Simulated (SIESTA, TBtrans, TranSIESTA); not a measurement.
# Transport through 1 layer of Li in Al(111), on the host's in-plane sites, first of a series

How does the conductance change along a series of junctions, the first being 1 layer of Li in Al(111), on the host's in-plane sites? The current runs along the third cell vector; the first and last atoms are layers of the leads.

Method: PBE, numerical atomic orbitals (DZP), PseudoDojo norm-conserving files converted to PSML; Green functions with half-infinite leads, in the first sound run; inputs show where later runs differ, in SIESTA 5.4.2, TranSIESTA 5.4.2 and TBtrans 5.4.2.

This is a report of a sequence of runs, with most program output left out.

### Step 1. The starting structure

The cell holds 15 atoms: 14 Al and 1 Li. Cell: a = 2.857 Å, b = 2.857 Å, c = 35.535 Å, α = 90.0°, β = 90.0°, γ = 60.0°. Regions: left electrode layer, 3 atoms (3 Al); scattering region, 9 atoms (8 Al and 1 Li); right electrode layer, 3 atoms (3 Al). The structure's axis is c.

Coordinates:

```xyz
15
Lattice="2.8567 0.0000 0.0000 1.4284 2.4740 0.0000 0.0000 0.0000 35.5349" Properties=species:S:1:pos:R:3 pbc="T T T"
Al    0.0000    0.0000    1.1662
Al    1.4284    0.8247    3.4987
Al    2.8567    1.6493    5.8312
Al    0.0000    0.0000    8.1637
Al    1.4284    0.8247   10.4962
Al    2.8567    1.6493   12.8287
Li    0.0000    0.0000   15.4349
Al    1.4284    0.8247   18.0411
Al    2.8567    1.6493   20.3736
Al    0.0000    0.0000   22.7061
Al    1.4284    0.8247   25.0386
Al    2.8567    1.6493   27.3711
Al    0.0000    0.0000   29.7036
Al    1.4284    0.8247   32.0361
Al    2.8567    1.6493   34.3686
```

### Step 2. Bulk run of the lead

First the electrode alone: a periodic run of one principal layer, saved for the self-energies. Its Fermi level is the reference for all that follows.

Input file ELEC.fdf:

```
SystemLabel ELEC
NumberOfAtoms 3
NumberOfSpecies 2
%block ChemicalSpeciesLabel
  1 13 Al
  2 3 Li
%endblock ChemicalSpeciesLabel
LatticeConstant 1.0 Ang
%block LatticeVectors
  2.856711 0.000000 0.000000
  1.428356 2.473985 0.000000
  0.000000 0.000000 6.997485
%endblock LatticeVectors
AtomicCoordinatesFormat Ang
%block AtomicCoordinatesAndAtomicSpecies
  0.000000 0.000000 1.166248 1
  1.428356 0.824662 3.498743 1
  2.856711 1.649323 5.831238 1
%endblock AtomicCoordinatesAndAtomicSpecies
XC.Functional GGA
XC.Authors PBE
PAO.BasisSize DZP
PAO.EnergyShift 0.01 Ry
PAO.SplitNorm 0.15
Mesh.Cutoff 300 Ry
ElectronicTemperature 300 K
Spin non-polarized
MaxSCFIterations 200
SCF.MustConverge true
SCF.DM.Tolerance 0.0001
SCF.H.Tolerance 0.001 eV
SCF.Mixer.Method Pulay
SCF.Mixer.Weight 0.05
SCF.Mixer.History 10
WriteMullikenPop 1
PAO.Polarization.NonPerturbative true
%block kgrid.MonkhorstPack
  10 0 0 0.0
  0 10 0 0.0
  0 0 14 0.0
%endblock kgrid.MonkhorstPack
Diag.ParallelOverK true
TS.HS.Save true
TS.DE.Save true
```

Run with:

```sh
$ OMP_NUM_THREADS=1 mpirun -n 4 siesta ELEC.fdf > s0.lead.out
```

Elapsed: 14 s, on 4 MPI ranks of Arm Neoverse V1, shared host; peak memory 0.74 GiB.

Numbers from this step:

```
free energy                                    : -188.6668 eV
Fermi energy                                   : -4.492 eV
orbitals                                       : 39
largest coupling past the next principal layer : 2.80e-7 eV
```

SIESTA lists orbital radii in bohr. The longest on the lead's atoms, 7.97 bohr, is 4.22 Å, so two such orbitals overlap up to 8.43 Å; the nearest atoms of layers two apart are 9.47 Å apart. The projectors of the pseudopotentials let the Hamiltonian reach a little farther than the overlap.

A principal layer may touch only the next one. The stored Hamiltonian's elements past the next layer are 2.8e-7 eV at most, small enough to leave out.

### Step 3. Self-consistent junction, 0 V, 15 atoms, case layers 1

This step: PBE, numerical atomic orbitals (DZP), PseudoDojo norm-conserving files converted to PSML; open system by non-equilibrium Green functions (TranSIESTA 5.4.2).

Now the junction itself. A periodic cycle gives a start, then the density is found from Green functions with open boundaries, summed on a complex contour that starts below the deepest valence shell.

Input file DEV.fdf:

```
SystemLabel DEV
NumberOfAtoms 15
NumberOfSpecies 2
%block ChemicalSpeciesLabel
  1 13 Al
  2 3 Li
%endblock ChemicalSpeciesLabel
LatticeConstant 1.0 Ang
%block LatticeVectors
  2.856711 0.000000 0.000000
  1.428356 2.473985 0.000000
  0.000000 0.000000 35.534861
%endblock LatticeVectors
AtomicCoordinatesFormat Ang
%block AtomicCoordinatesAndAtomicSpecies
  0.000000 0.000000 1.166248 1
  1.428356 0.824662 3.498743 1
  2.856711 1.649323 5.831238 1
  0.000000 0.000000 8.163733 1
  1.428356 0.824662 10.496228 1
  2.856711 1.649323 12.828723 1
  0.000000 0.000000 15.434936 2
  1.428356 0.824662 18.041148 1
  2.856711 1.649323 20.373643 1
  0.000000 0.000000 22.706138 1
  1.428356 0.824662 25.038634 1
  2.856711 1.649323 27.371129 1
  0.000000 0.000000 29.703624 1
  1.428356 0.824662 32.036119 1
  2.856711 1.649323 34.368614 1
%endblock AtomicCoordinatesAndAtomicSpecies
XC.Functional GGA
XC.Authors PBE
PAO.BasisSize DZP
PAO.EnergyShift 0.01 Ry
PAO.SplitNorm 0.15
Mesh.Cutoff 300 Ry
ElectronicTemperature 300 K
Spin non-polarized
MaxSCFIterations 200
SCF.MustConverge true
SCF.DM.Tolerance 0.002
SCF.H.Tolerance 0.03 eV
TS.SCF.DM.Tolerance 0.0001
TS.SCF.H.Tolerance 2.205e-04 Ry
SCF.Mixer.Method Pulay
SCF.Mixer.Weight 0.05
SCF.Mixer.History 10
WriteMullikenPop 1
PAO.Polarization.NonPerturbative true
%block kgrid.MonkhorstPack
  10 0 0 0.0
  0 10 0 0.0
  0 0 2 0.0
%endblock kgrid.MonkhorstPack
%block TS.Elecs
  Left
  Right
%endblock TS.Elecs
%block TS.Elec.Left
  HS ELEC.TSHS
  DM-init bulk
  chemical-potential Left
  semi-inf-direction -A3
  electrode-position 1
  bulk true
  Eta 0.0001 eV
  Out-of-core true
  tbt.Out-of-core false
%endblock TS.Elec.Left
%block TS.Elec.Right
  HS ELEC.TSHS
  DM-init bulk
  chemical-potential Right
  semi-inf-direction +A3
  electrode-position end -1
  bulk true
  Eta 0.0001 eV
  Out-of-core true
  tbt.Out-of-core false
%endblock TS.Elec.Right
%block TS.ChemPots
  Left
  Right
%endblock TS.ChemPots
%block TS.ChemPot.Left
  mu V/2
  contour.eq
    begin
      C-Left
      T-Left
    end
%endblock TS.ChemPot.Left
%block TS.Contour.C-Left
  part circle
  from -70.0 eV + V/2 to -10 kT + V/2
  points 40
  method g-legendre
%endblock TS.Contour.C-Left
%block TS.Contour.T-Left
  part tail
  from prev to inf
  points 10
  method g-fermi
%endblock TS.Contour.T-Left
%block TS.ChemPot.Right
  mu -V/2
  contour.eq
    begin
      C-Right
      T-Right
    end
%endblock TS.ChemPot.Right
%block TS.Contour.C-Right
  part circle
  from -70.0 eV - V/2 to -10 kT - V/2
  points 40
  method g-legendre
%endblock TS.Contour.C-Right
%block TS.Contour.T-Right
  part tail
  from prev to inf
  points 10
  method g-fermi
%endblock TS.Contour.T-Right
TS.Elecs.Neglect.Principal true
TS.Contours.Eq.Pole 2.5 eV
%block TS.Contours.nEq
  neq
%endblock TS.Contours.nEq
%block TS.Contour.nEq.neq
  part line
  from -|V|/2 - 5 kT to |V|/2 + 5 kT
  delta 0.02 eV
  method mid-rule
%endblock TS.Contour.nEq.neq
Diag.ParallelOverK true
SaveElectrostaticPotential true
DM.UseSaveDM true
SolutionMethod transiesta
TS.Voltage 0 eV
TS.SCF.dQ.Converge false
TS.Contours.nEq.Eta 0.005 eV
```

Run with:

```sh
$ OMP_NUM_THREADS=1 mpirun -n 4 siesta DEV.fdf > s0.scf0.out
```

The job ended after 3 min (4 MPI ranks; peak memory 1.2 GiB).

This step gave:

| Quantity | Value |
| --- | --- |
| orbitals | 188 |
| excess charge of the open region | -8.89e-4 e |

The open region is not held to a fixed charge; it ends 8.9e-4 electron under neutrality, which is small.

### Step 4. T(E) at 0 V, 15 atoms, case layers 1

This step: PBE, numerical atomic orbitals (DZP), PseudoDojo norm-conserving files converted to PSML; open system by non-equilibrium Green functions (TBtrans 5.4.2).

With the Hamiltonian fixed, the transmission follows on an energy grid along the real axis; no further self-consistency is needed.

Input file TBT.fdf:

```
TS.Voltage 0 eV
%block TBT.k
  18 0 0 0.0
  0 18 0 0.0
  0 0 1 0.0
%endblock TBT.k
%block TBT.Contour.line
  from -1.02 eV to 1.02 eV
  delta 0.04 eV
  method mid-rule
%endblock TBT.Contour.line
TBT.T.Bulk true
TBT.DOS.Gf true
TBT.T.Eig 0
TBT.Elecs.Eta 0.0001 eV
%include DEV.fdf
```

Run with:

```sh
$ OMP_NUM_THREADS=1 mpirun -n 4 tbtrans TBT.fdf > s0.tbt0.out
```

Elapsed: 29 s, on 4 MPI ranks; peak memory 0.2 GiB.

Numbers from this step:

| Property | Result |
| --- | --- |
| transmission at the Fermi level | 0.6007 |
| open channels of the lead | 1.336 |
| conductance | 0.5947 G₀ |
| conductance per area | 6.52e14 S/m² |

One spin. Table of transmission by energy, zero at the Fermi level:

```csv
energy (eV),transmission
-1.000,0.443
-0.920,0.470
-0.800,0.503
-0.720,0.519
-0.680,0.538
-0.600,0.504
-0.520,0.528
-0.440,0.515
-0.320,0.544
-0.240,0.550
-0.160,0.572
-0.040,0.598
0.000,0.601
0.040,0.581
0.160,0.654
0.240,0.684
0.320,0.695
0.440,0.693
0.520,0.732
0.560,0.736
0.600,0.730
0.720,0.718
0.800,0.726
0.920,0.752
1.000,0.752
```

At the mean Fermi level; k in fractions of b1, b2. Transmission by k, the first 40 of 164 rows:

```csv
k1,k2,weight,t
-0.4444,6.92e-18,0.006173,0.02275
-0.3889,-4.27e-18,0.006173,0.5671
-0.3333,5.19e-18,0.006173,0.7311
-0.2778,-6.00e-18,0.006173,0.7144
-0.2222,3.46e-18,0.006173,0.7338
-0.1667,2.59e-18,0.006173,0.7478
-0.1111,1.73e-18,0.006173,0.7531
-0.05556,8.65e-19,0.006173,0.7512
0,0,0.003086,0.7469
0.5,-1.21e-17,0.003086,0.7644
-0.4444,0.05556,0.006173,0.807
-0.3889,0.05556,0.006173,0.4071
-0.3333,0.05556,0.006173,0.6108
-0.2778,0.05556,0.006173,0.7269
-0.2222,0.05556,0.006173,0.7195
-0.1667,0.05556,0.006173,0.7398
-0.1111,0.05556,0.006173,0.75
-0.05556,0.05556,0.006173,0.7532
0,0.05556,0.006173,0.7512
0.05556,0.05556,0.006173,0.7512
0.1111,0.05556,0.006173,0.7532
0.1667,0.05556,0.006173,0.75
0.2222,0.05556,0.006173,0.7397
0.2778,0.05556,0.006173,0.7195
0.3333,0.05556,0.006173,0.7268
0.3889,0.05556,0.006173,0.6108
0.4444,0.05556,0.006173,0.4071
0.5,0.05556,0.006173,0.807
-0.4444,0.1111,0.006173,0.6834
-0.3889,0.1111,0.006173,0.8628
-0.3333,0.1111,0.006173,0.4872
-0.2778,0.1111,0.006173,0.7209
-0.2222,0.1111,0.006173,0.6889
-0.1667,0.1111,0.006173,0.7213
-0.1111,0.1111,0.006173,0.7411
-0.05556,0.1111,0.006173,0.75
0,0.1111,0.006173,0.7531
0.05556,0.1111,0.006173,0.7532
0.1111,0.1111,0.006173,0.7531
0.1667,0.1111,0.006173,0.75
```

Mulliken DOS an atom, one spin over height of the atomic layer and energy from the Fermi level.

Values in states/eV, 22 rows by 9 columns, each cell a mean:
```
0.248 0.219 0.226 0.124 0.226 0.212 0.241 0.252 0.239
0.255 0.218 0.225 0.128 0.225 0.211 0.251 0.277 0.278
0.208 0.192 0.212 0.129 0.212 0.185 0.202 0.209 0.203
0.196 0.191 0.220 0.140 0.220 0.185 0.191 0.197 0.190
0.199 0.210 0.260 0.175 0.260 0.204 0.198 0.203 0.193
0.234 0.253 0.305 0.161 0.305 0.244 0.237 0.239 0.225
0.189 0.195 0.217 0.139 0.217 0.189 0.191 0.201 0.199
0.183 0.192 0.213 0.143 0.213 0.186 0.186 0.194 0.193
0.185 0.197 0.224 0.156 0.224 0.192 0.190 0.193 0.192
0.187 0.205 0.233 0.158 0.233 0.199 0.195 0.192 0.185
0.179 0.192 0.210 0.135 0.210 0.187 0.189 0.192 0.176
0.192 0.207 0.220 0.136 0.220 0.202 0.206 0.221 0.195
0.192 0.208 0.221 0.137 0.221 0.204 0.206 0.219 0.206
0.173 0.194 0.203 0.140 0.203 0.189 0.185 0.181 0.160
0.184 0.198 0.204 0.136 0.204 0.194 0.199 0.188 0.166
0.194 0.198 0.201 0.131 0.201 0.195 0.213 0.224 0.211
0.202 0.212 0.242 0.140 0.241 0.209 0.223 0.218 0.185
0.200 0.207 0.245 0.147 0.244 0.204 0.223 0.225 0.189
0.191 0.200 0.240 0.156 0.240 0.198 0.215 0.223 0.197
0.162 0.180 0.223 0.154 0.223 0.178 0.179 0.181 0.167
0.151 0.177 0.219 0.156 0.219 0.175 0.167 0.169 0.155
0.143 0.174 0.211 0.154 0.211 0.173 0.161 0.166 0.148
```
Columns: height of the atomic layer (Å) from 8.16 to 27.4 (not evenly spaced); rows upwards: energy from the Fermi level (eV) from -1 to 1.

One spin. Open channels of the lead against energy, zero at the Fermi level:

energy (eV), open channels of the lead and a bar from the least value:
```
   -1.000       1.22 #
   -0.920       1.21 
   -0.800       1.24 ###
   -0.720       1.28 ######
   -0.600       1.24 ###
   -0.520       1.26 ####
   -0.440       1.28 ######
   -0.320       1.32 #########
   -0.240       1.28 ######
   -0.160       1.34 ##########
   -0.040       1.37 #############
    0.000       1.34 ##########
    0.040       1.30 #######
    0.160       1.37 #############
    0.240       1.45 ###################
    0.320       1.43 #################
    0.440       1.48 #####################
    0.520       1.45 ###################
    0.600       1.48 #####################
    0.720       1.48 #####################
    0.800       1.52 ########################
    0.920       1.60 ##############################
    1.000       1.54 ##########################
```

One spin; device region. Table of density of states, device by energy, zero at the Fermi level; read off at these points:

```csv
energy (eV),"density of states, device (states/eV)"
-1.000,1.53
-0.920,1.57
-0.800,1.62
-0.720,1.82
-0.600,1.86
-0.520,2.09
-0.440,1.79
-0.320,1.68
-0.240,1.63
-0.160,1.86
-0.080,1.97
-0.040,1.72
0.000,1.69
0.040,1.65
0.160,1.79
0.240,1.75
0.320,1.70
0.440,1.74
0.520,2.71
0.600,1.92
0.720,1.71
0.800,1.73
0.920,2.13
1.000,1.94
```

The conductance is 0.595 G0. By hand: With G0 = 2e²/h = 77.48 µS, G = 0.595 × 77.48 µS = 46.1 µS, a resistance of 21.7 kΩ a cell. Per area that is a resistance of 0.00153 Ω µm², or 0.853 fΩ m² once the contact resistance of the lead's 1.340 channels (thermal mean) is taken off.

### Step 5. Self-consistent junction, 0 V, 15 atoms, case layers 2

This step: PBE, numerical atomic orbitals (DZP), PseudoDojo norm-conserving files converted to PSML; open system by non-equilibrium Green functions (TranSIESTA 5.4.2).

System of this step: 2 layers of Li in Al(111), on the host's in-plane sites. The cell holds 15 atoms: 13 Al and 2 Li. Its edges and angles: a = 2.857 Å, b = 2.857 Å, c = 36.082 Å, α = 90.0°, β = 90.0°, γ = 60.0°. Regions: left electrode layer, 3 atoms (3 Al); scattering region, 9 atoms (7 Al and 2 Li); right electrode layer, 3 atoms (3 Al). The structure's axis is c.

Changed here: layers 2.

DEV.fdf, as its differences from that of step 3:

```diff
@@ -11,3 +11,3 @@
   1.428356 2.473985 0.000000
-  0.000000 0.000000 35.534861
+  0.000000 0.000000 36.082297
 %endblock LatticeVectors
@@ -22,10 +22,10 @@
   0.000000 0.000000 15.434936 2
-  1.428356 0.824662 18.041148 1
-  2.856711 1.649323 20.373643 1
-  0.000000 0.000000 22.706138 1
-  1.428356 0.824662 25.038634 1
-  2.856711 1.649323 27.371129 1
-  0.000000 0.000000 29.703624 1
-  1.428356 0.824662 32.036119 1
-  2.856711 1.649323 34.368614 1
+  1.428356 0.824662 18.314866 2
+  2.856711 1.649323 20.921079 1
+  0.000000 0.000000 23.253574 1
+  1.428356 0.824662 25.586069 1
+  2.856711 1.649323 27.918564 1
+  0.000000 0.000000 30.251059 1
+  1.428356 0.824662 32.583554 1
+  2.856711 1.649323 34.916049 1
 %endblock AtomicCoordinatesAndAtomicSpecies
```

Run with:

```sh
$ OMP_NUM_THREADS=1 mpirun -n 4 siesta DEV.fdf > s1.scf0.out
```

The job ended after 3.3 min (4 MPI ranks; peak memory 1.2 GiB).

The open region is not held to a fixed charge; it ends 3.1e-4 electron under neutrality, which is small.

### Step 6. T(E) at 0 V, 15 atoms, case layers 2

This step: PBE, numerical atomic orbitals (DZP), PseudoDojo norm-conserving files converted to PSML; open system by non-equilibrium Green functions (TBtrans 5.4.2).

TBT.fdf is that of step 4.

Run with:

```sh
$ OMP_NUM_THREADS=1 mpirun -n 4 tbtrans TBT.fdf > s1.tbt0.out
```

Run time: 28 s. Hardware: 4 MPI ranks; peak memory 0.2 GiB.

One spin. The transmission by energy, zero at the Fermi level:

```csv
energy (eV),transmission
-1.000,0.296
-0.960,0.302
-0.880,0.310
-0.840,0.316
-0.800,0.321
-0.720,0.327
-0.680,0.333
-0.640,0.355
-0.560,0.327
-0.520,0.330
-0.440,0.337
-0.400,0.341
-0.360,0.347
-0.280,0.383
-0.240,0.406
-0.200,0.407
-0.120,0.422
-0.080,0.418
-0.040,0.426
0.000,0.446
0.040,0.425
0.080,0.432
0.120,0.443
0.200,0.466
0.240,0.478
0.280,0.498
0.360,0.526
0.400,0.543
0.440,0.532
0.520,0.539
0.560,0.561
0.640,0.584
0.680,0.595
0.720,0.610
0.800,0.626
0.840,0.625
0.880,0.628
0.960,0.635
1.000,0.641
```

The conductance is 0.433 G0, 27 % under that of the case layers 1. Per area that is a resistance of 0.00211 Ω µm², or 1.43 fΩ m² once the contact resistance of the lead's 1.340 channels (thermal mean) is taken off.

### Step 7. The junction at zero bias, 15 atoms, case layers 3

This step: PBE, numerical atomic orbitals (DZP), PseudoDojo norm-conserving files converted to PSML; open system by non-equilibrium Green functions (TranSIESTA 5.4.2).

System of this step: 3 layers of Li in Al(111), on the host's in-plane sites. The cell holds 15 atoms: 12 Al and 3 Li. Cell: a = 2.857 Å, b = 2.857 Å, c = 36.630 Å, α = 90.0°, β = 90.0°, γ = 60.0°. Regions: left electrode layer, 3 atoms (3 Al); scattering region, 9 atoms (6 Al and 3 Li); right electrode layer, 3 atoms (3 Al). The structure's axis is c.

Changed here: layers 3.

DEV.fdf, as its differences from that of step 5:

```diff
@@ -11,3 +11,3 @@
   1.428356 2.473985 0.000000
-  0.000000 0.000000 36.082297
+  0.000000 0.000000 36.629732
 %endblock LatticeVectors
@@ -23,9 +23,9 @@
   1.428356 0.824662 18.314866 2
-  2.856711 1.649323 20.921079 1
-  0.000000 0.000000 23.253574 1
-  1.428356 0.824662 25.586069 1
-  2.856711 1.649323 27.918564 1
-  0.000000 0.000000 30.251059 1
-  1.428356 0.824662 32.583554 1
-  2.856711 1.649323 34.916049 1
+  2.856711 1.649323 21.194796 2
+  0.000000 0.000000 23.801009 1
+  1.428356 0.824662 26.133504 1
+  2.856711 1.649323 28.465999 1
+  0.000000 0.000000 30.798494 1
+  1.428356 0.824662 33.130989 1
+  2.856711 1.649323 35.463484 1
 %endblock AtomicCoordinatesAndAtomicSpecies
```

Run with:

```sh
$ OMP_NUM_THREADS=1 mpirun -n 4 siesta DEV.fdf > s2.scf0.out
```

Elapsed: 3.4 min, on 4 MPI ranks; peak memory 1.2 GiB.

The open region is not held to a fixed charge; it ends 0.0013 electron over neutrality, which is small.

### Step 8. Transmission at zero bias, 15 atoms, case layers 3

This step: PBE, numerical atomic orbitals (DZP), PseudoDojo norm-conserving files converted to PSML; open system by non-equilibrium Green functions (TBtrans 5.4.2).

TBT.fdf is that of step 6.

Run with:

```sh
$ OMP_NUM_THREADS=1 mpirun -n 4 tbtrans TBT.fdf > s2.tbt0.out
```

The job ended after 27 s (4 MPI ranks; peak memory 0.19 GiB).

One spin. Transmission against energy, zero at the Fermi level:

energy (eV), transmission and a bar from the least value:
```
   -1.000      0.293 
   -0.920      0.291 
   -0.880      0.292 
   -0.800      0.296 #
   -0.720      0.300 #
   -0.640      0.329 ####
   -0.600      0.318 ###
   -0.520      0.346 ######
   -0.440      0.342 ######
   -0.360      0.349 #######
   -0.320      0.366 #########
   -0.240      0.397 ############
   -0.160      0.386 ###########
   -0.120      0.389 ###########
   -0.040      0.379 ##########
    0.000      0.386 ###########
    0.040      0.369 #########
    0.120      0.379 ##########
    0.160      0.391 ############
    0.240      0.435 #################
    0.320      0.458 ####################
    0.360      0.471 #####################
    0.400      0.505 #########################
    0.440      0.491 #######################
    0.520      0.480 ######################
    0.600      0.504 #########################
    0.640      0.509 #########################
    0.720      0.495 ########################
    0.800      0.507 #########################
    0.880      0.526 ###########################
    0.920      0.535 ############################
    1.000      0.548 ##############################
```

The conductance is 0.379 G0, 0.64 times that of the case layers 1. Per area that is a resistance of 0.00241 Ω µm², or 1.73 fΩ m² once the contact resistance of the lead's 1.340 channels (thermal mean) is taken off.

### Step 9. The junction at zero bias, 18 atoms

This step: PBE, numerical atomic orbitals (DZP), PseudoDojo norm-conserving files converted to PSML; open system by non-equilibrium Green functions (TranSIESTA 5.4.2).

System of this step: 4 layers of Li in Al(111), on the host's in-plane sites. The cell holds 18 atoms: 14 Al and 4 Li. Cell: a = 2.857 Å, b = 2.857 Å, c = 44.175 Å, α = 90.0°, β = 90.0°, γ = 60.0°. Regions: left electrode layer, 3 atoms (3 Al); scattering region, 12 atoms (8 Al and 4 Li); right electrode layer, 3 atoms (3 Al). The structure's axis is c.

Changed here: layers 4.

DEV.fdf, as its differences from that of step 7:

```diff
@@ -1,3 +1,3 @@
 SystemLabel DEV
-NumberOfAtoms 15
+NumberOfAtoms 18
 NumberOfSpecies 2
@@ -11,3 +11,3 @@
   1.428356 2.473985 0.000000
-  0.000000 0.000000 36.629732
+  0.000000 0.000000 44.174652
 %endblock LatticeVectors
@@ -24,8 +24,11 @@
   2.856711 1.649323 21.194796 2
-  0.000000 0.000000 23.801009 1
-  1.428356 0.824662 26.133504 1
-  2.856711 1.649323 28.465999 1
-  0.000000 0.000000 30.798494 1
-  1.428356 0.824662 33.130989 1
-  2.856711 1.649323 35.463484 1
+  0.000000 0.000000 24.074726 2
+  1.428356 0.824662 26.680939 1
+  2.856711 1.649323 29.013434 1
+  0.000000 0.000000 31.345929 1
+  1.428356 0.824662 33.678424 1
+  2.856711 1.649323 36.010919 1
+  0.000000 0.000000 38.343414 1
+  1.428356 0.824662 40.675909 1
+  2.856711 1.649323 43.008405 1
 %endblock AtomicCoordinatesAndAtomicSpecies
```

Run with:

```sh
$ OMP_NUM_THREADS=1 mpirun -n 4 siesta DEV.fdf > s3.scf0.out
```

Elapsed: 18 min, on 4 MPI ranks; peak memory 1.3 GiB.

The cycle did not settle within its cap; gentler mixing or a higher electronic temperature are the usual first tries.

(Part 1 of 2 ends here.)

[Logs are printed without paths, hosts, clocks, repeated set-up lines and the standing remarks that a program may print on its own settings, such as how far it seeks lower states.]

[Hosts, paths, dates, database ids (printed as entryN), source tags and the programs' standing remarks are cut or masked in the printed files.]
